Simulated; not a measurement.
## Tc of Sc2C MXene sheet from its phonons

The cell holds 3 atoms: 2 Sc and 1 C. Its edges and angles: a = 3.275 Å, b = 3.275 Å, c = 28.400 Å, α = 90.0°, β = 90.0°, γ = 120.0°. Vacuum lies along c.

```xyz
3
Lattice="3.2745 0.0000 0.0000 -1.6373 2.8358 0.0000 0.0000 0.0000 28.4000" Properties=species:S:1:pos:R:3
Sc    0.0000    0.0000    6.4424
C     0.0000    1.8906    7.6500
Sc    1.6373    0.9453    8.8576
```

```
method                        : DFT PBEsol, scalar-relativistic, plane waves, PAW
program                       : unnamed code
settings of one run           : cutoff 420 eV, 9×9×1 k-mesh, Methfessel-Paxton occupations, smearing width 0.2 eV, 18×18×1 scattering mesh, 3×3×1 q-mesh
cost                          : 8 runs, 9.6 min in all on 4 threads of Arm Neoverse V1, shared host (the runs of this entry)
notes                         : Values taken over the cell’s volume include its vacuum. The program’s warnings: eigensolver not converged and symmetry narrowed by fft grid. The resistivity is not converged: the component that moves most changes by 13 % between the two finest meshes at 300 K. The structure is a hand-built model. By the run’s own test λ is not converged in the fine mesh: it moves by 11 % between the two finest, and by up to 35 % in the other runs. The run’s transport test calls it not converged in the mesh; ρ(300 K) moves by 13 % in the component that moves most. The compound is a prototype filled by a generator; whether it can be made, and whether it orders so, was not tested. μ* is a typed number, phonons are harmonic, and spin fluctuations are left out; at μ* = 0.13 McMillan’s formula turns 1 % in λ into about 21 % in Tc.
meshes                        : q 3×3×1, k 9×9×1, scattering 18×18×1
coupling constant λ           : 0.271
log mean phonon energy ħω_log : 30.7 meV
Allen–Dynes Tc at μ* = 0.1    : 0.0559 K
Allen–Dynes Tc at μ* = 0.13   : 0.00444 K
```

In the last run (PBEsol, q 3×3×1, k 9×9×1, scattering 18×18×1), with λ = 0.27 and ħω_log = 30.7 meV, Tc at μ* = 0.13 is 0.0044 K by McMillan's formula and 0.0044 K by Allen and Dynes's. The Allen–Dynes value of 0.056 K at μ* = 0.10 falls under a millikelvin at 0.16.

[Logs are printed without paths, hosts, clocks, repeated set-up lines and the standing remarks that a program may print on its own settings, such as how far it seeks lower states.]

[Hosts, paths, dates, database ids (printed as entryN), source tags and the programs' standing remarks are cut or masked in the printed files.]
